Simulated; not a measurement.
# Doping LuBi (Fm-3m) with electrons and holes

How do λ and ρ of LuBi (Fm-3m) move with the band filling?

Method: DFT PBEsol, scalar-relativistic, plane waves, PAW; PAW set soft_1.

### 1. Set-up

It takes space group Fm-3m (No. 225, cubic). Conventional cell: a = 6.204 Å, b = 6.204 Å, c = 6.204 Å, α = 90.00°, β = 90.00°, γ = 90.00°. Lu has 6 Bi at 3.10 Å nearest. Bi has 6 Lu at 3.10 Å nearest. Farther neighbours are not listed.

### 2. Relaxing cell and atoms

Lattice constant and positions set the bands and the force constants, so the cell is relaxed first.

input.yaml reads:

```yaml
crystal:
  lattice:
    - [0.0, 3.1019669897, 3.1019669897]
    - [3.1019669897, 0.0, 3.1019669897]
    - [3.1019669897, 3.1019669897, 0.0]
  atoms:
    - { symbol: Lu, position: [0.5, 0.5, 0.5] }
    - { symbol: Bi, position: [0.0, 0.0, 0.0] }
kpoints:
  mp_grid: { grid: [8, 8, 8] }
hamiltonian:
  xc: pbesol
  pseudopotentials: { kind: paw, paw: { folder: soft_1 }, xc_functional: pbe }
scf:
  occupations: { method: gaussian, width: 0.1 }
output:
  forces: true
  stress: true
  eigenvalues: true
  write_density: true
  write_potential: true
  elf: true
  volumetric_format: npy
relax:
  adjacent_minimum: "off"
  f_tol: 0.005
  max_steps: 80
  cell: { stress_tol: 0.05 }
```

Launch:

```
$ dft run input.yaml --threads 4 --pin off --max-ram 12288MiB --backend cpu --events-out ev --progress --plain --runs-dir out
```

Numbers of over 12 decimals in the logs are rounded to 6 here.

The program printed:

```text
[the first part of the log is left out]
  E_xc         = -356.405735
  E_vxc        = -382.983771  (∫ρ·V_xc dr)
  E_paw        = -17812.993644  (= ΣΔE_a)
  E_vpaw       = -24.651753  (= ΣTr[D̂ρ^β])
  E_aug_tail   = 0.000172  (compensation charges beyond the density's cutoff)
  E_ewald      = -5532.856324
  E_core_change = 1.281679  (= ΣΔE_core)
  E_smearing   = -0.002838  (= −TS)
  E_closure    = 0.000000  (closes the sum)
  Σ components = -26858.077524   (vs F -26858.077524, Δ=0.00e0)
--- Forces (eV/Å), atoms counted from 1 ---
  atom   1  Lu     0.00000000    -0.00000000     0.00000000
  atom   2  Bi    -0.00000000     0.00000000     0.00000000
  max |Σ_I F_I| component: 1.97e-28 eV/Å
--- Stress (GPa, compression-positive) ---
       -0.006811      -0.000000      -0.000000
       -0.000000      -0.006811      -0.000000
       -0.000000      -0.000000      -0.006811
  P = ⅓ Tr σ = -0.0068 GPa (-0.068 kbar)
--- Band table (eV; the first three rows and the last of 29) ---
  k-point 0: bands = ["-43.6906", "-14.3302", "-14.3302", "-14.3302", "-9.0204", "-9.0204", "-8.9549", "-8.9549", "-8.9549", "1.2914", "7.5546", "7.5546", "7.5546", "7.5637", "7.5916", "7.5916", "7.5916", "14.0765", "14.0765", "14.0765", "14.2514", "14.2514", "14.2514", "15.1112"]
  k-point 1: bands = ["-43.6904", "-14.3391", "-14.3337", "-14.3337", "-9.0140", "-9.0140", "-8.9535", "-8.9527", "-8.9527", "1.4482", "7.5533", "7.5591", "7.5591", "7.5655", "7.5894", "7.5894", "7.5917", "12.1434", "13.0707", "13.0707", "14.4877", "14.5422", "14.5422", "16.2392"]
  k-point 2: bands = ["-43.6900", "-14.3605", "-14.3419", "-14.3419", "-8.9986", "-8.9986", "-8.9499", "-8.9475", "-8.9475", "1.8729", "7.5523", "7.5699", "7.5708", "7.5708", "7.5844", "7.5844", "7.5921", "10.1677", "12.0803", "12.0803", "14.6091", "15.0132", "15.0132", "17.8902"]
  k-point 28: bands = ["-43.6893", "-14.3631", "-14.3631", "-14.3630", "-9.0187", "-8.9858", "-8.9454", "-8.9454", "-8.9293", "2.6600", "7.5658", "7.5734", "7.5734", "7.5810", "7.5815", "7.5815", "7.5978", "10.2697", "10.2697", "10.3288", "15.4037", "15.4882", "15.4882", "16.7804"]
--- Relaxed structure (4 steps of the walk, 4 accepted, 1 SCFs on fresh bases) ---
  F+E_penalty+E_count = -26858.07752360 eV   max|allowed force component| = 1.036e-28 eV/Å   (the final SCF, on the basis selected at the relaxed cell)
  cell:  # Å, volume = 57.7225 Å³
    - [0, 3.067410, 3.067410]
    - [3.067410, 0, 3.067410]
    - [3.067410, 3.067410, 0]
  atoms:
    - { symbol: Lu, position: [0.500000, 0.500000, 0.500000] }
    - { symbol: Bi, position: [0, 0, 0] }
```

Run time: 4.8 s. Hardware: 4 threads of Arm Neoverse V2, shared host; peak memory 0.49 GiB.

Relaxation path:

```tsv
step	energy less that of the first step (eV)	largest force component (eV/Å)	pressure (GPa)	volume (Å³)
1	0.0000	0.0000	-1.92	59.70
2	-0.0074	0.0000	1.41	56.46
3	-0.0125	0.0000	-0.07	57.79
4	-0.0126	0.0000	0.00	57.72
5	-0.0122	0.0000	-0.01	57.72
```

The log counts 1 steps on a newly chosen plane-wave basis, not all of them marked here; energy and pressure can jump at such steps.

```tsv
conventional cell, symmetrised	before	after	change
a (Å)	6.204	6.135	-1.1 %
b (Å)	6.204	6.135	-1.1 %
c (Å)	6.204	6.135	-1.1 %
volume (Å³/atom)	29.85	28.86	-3.3 %
```

Final coordinates:

```xyz
2
Lattice="0.0000 3.0674 3.0674 3.0674 0.0000 3.0674 3.0674 3.0674 0.0000" Properties=species:S:1:pos:R:3 pbc="T T T"
Lu    3.0674    3.0674    3.0674
Bi    0.0000    0.0000    0.0000
```

Numbers from this step:

```
pressure          : -0.006811 GPa
volume per atom   : 28.86 Å³/atom
metallic on mesh  : yes
gap on the k-mesh : 0 eV
```

Valence density in the ac plane of the conventional cell at fractional y = 0.000, with atoms of Lu and Bi within 0.2 Å of it. It is the smooth field of the valence electrons, not physical close to the nuclei.

Ten steps, logarithmic in the rise over the least value, from '0' (0 e/Å³) to '9' (40 e/Å³), each cell a mean:
```
65310137985100245
43200014653000134
21100001210000012
10000000000000000
00000000000000000
21000011221000001
54100023442100035
97300135654200158
97310135664200269
75200124553100147
42100012332100013
10000001110000001
00000000000000000
11000000100000001
32100012331000123
54210025774100135
65310147995201246
```
Columns run along a (6.1 Å), rows up along c (6.1 Å), edges of the conventional cell, whose origin can differ from the input's. Atoms in or near the plane, at fractional coordinates: Lu at (0.50, 0.00), Lu at (0.00, 0.50), Bi at (0.00, 0.00), Bi at (0.50, 0.50).

ELF in the ac plane of the conventional cell at fractional y = 0.000, with atoms of Lu and Bi within 0.2 Å of it. It is the smooth field of the valence electrons, not physical close to the nuclei.

Ten even steps from '_' (0.09) to '@' (0.84), each cell a mean:
```
__..--++==..**@@@@@@%%--::++==::__
::--==++--__--##@@%%++__..++++--::
====++++--____::==--____..==++++==
++++++--::......::::......--==++++
::::....::--++++++++++==--......::
--::____--++++======++++==..____--
@@##::__==++==--::::--++++..__++%%
@@@@**..==++--..____::==++::--%%@@
%%@@**..==++--______::==++::==@@@@
@@@@==__==++==::__..--==++..::##@@
##==..__--++====----==++++..__--**
..______::==++++++++++++--..____..
==----::::::--========--::::----==
++++++==::______....____..--++++++
--==++++--__..==****::__..++++==--
..::==++--__==@@@@@@##::::++==--..
__..--++==..##@@%%@@@@--::++==::__
```
Columns run along a (6.1 Å), rows up along c (6.1 Å), edges of the conventional cell, whose origin can differ from the input's. Atoms in or near the plane, at fractional coordinates: Lu at (0.50, 0.00), Lu at (0.00, 0.50), Bi at (0.00, 0.00), Bi at (0.50, 0.50).

Electrostatic potential energy in the ac plane of the conventional cell at fractional y = 0.000, with atoms of Lu and Bi within 0.2 Å of it. With pseudopotentials it is smooth inside the atoms' cores, unlike the true potential.

Ten even steps from '0' (-64 eV) to '9' (15 eV), each cell a mean:
```
23589861003799742
35799974236899864
78999998778999987
99999999999999999
99999999999999999
78999998778999987
35799975446899863
01689853224799730
01589852224799720
03789963235899841
56899986557999976
88999999889999998
99999999999999999
89999998889999998
56899987567999975
34699863115899853
23589850003799732
```
Columns run along a (6.1 Å; values clipped at the 3rd and 97th percentile), rows up along c (6.1 Å), edges of the conventional cell, whose origin can differ from the input's. Atoms in or near the plane, at fractional coordinates: Lu at (0.50, 0.00), Lu at (0.00, 0.50), Bi at (0.00, 0.00), Bi at (0.50, 0.50).

The largest force is now zero by symmetry and the largest stress component 0.0068 GPa, small enough for phonons.

(Continued in part 2 of 5.)

[Logs are printed without paths, hosts, clocks, repeated set-up lines and the standing remarks that a program may print on its own settings, such as how far it seeks lower states.]

[Hosts, paths, dates, database ids (printed as entryN), source tags and the programs' standing remarks are cut or masked in the printed files.]
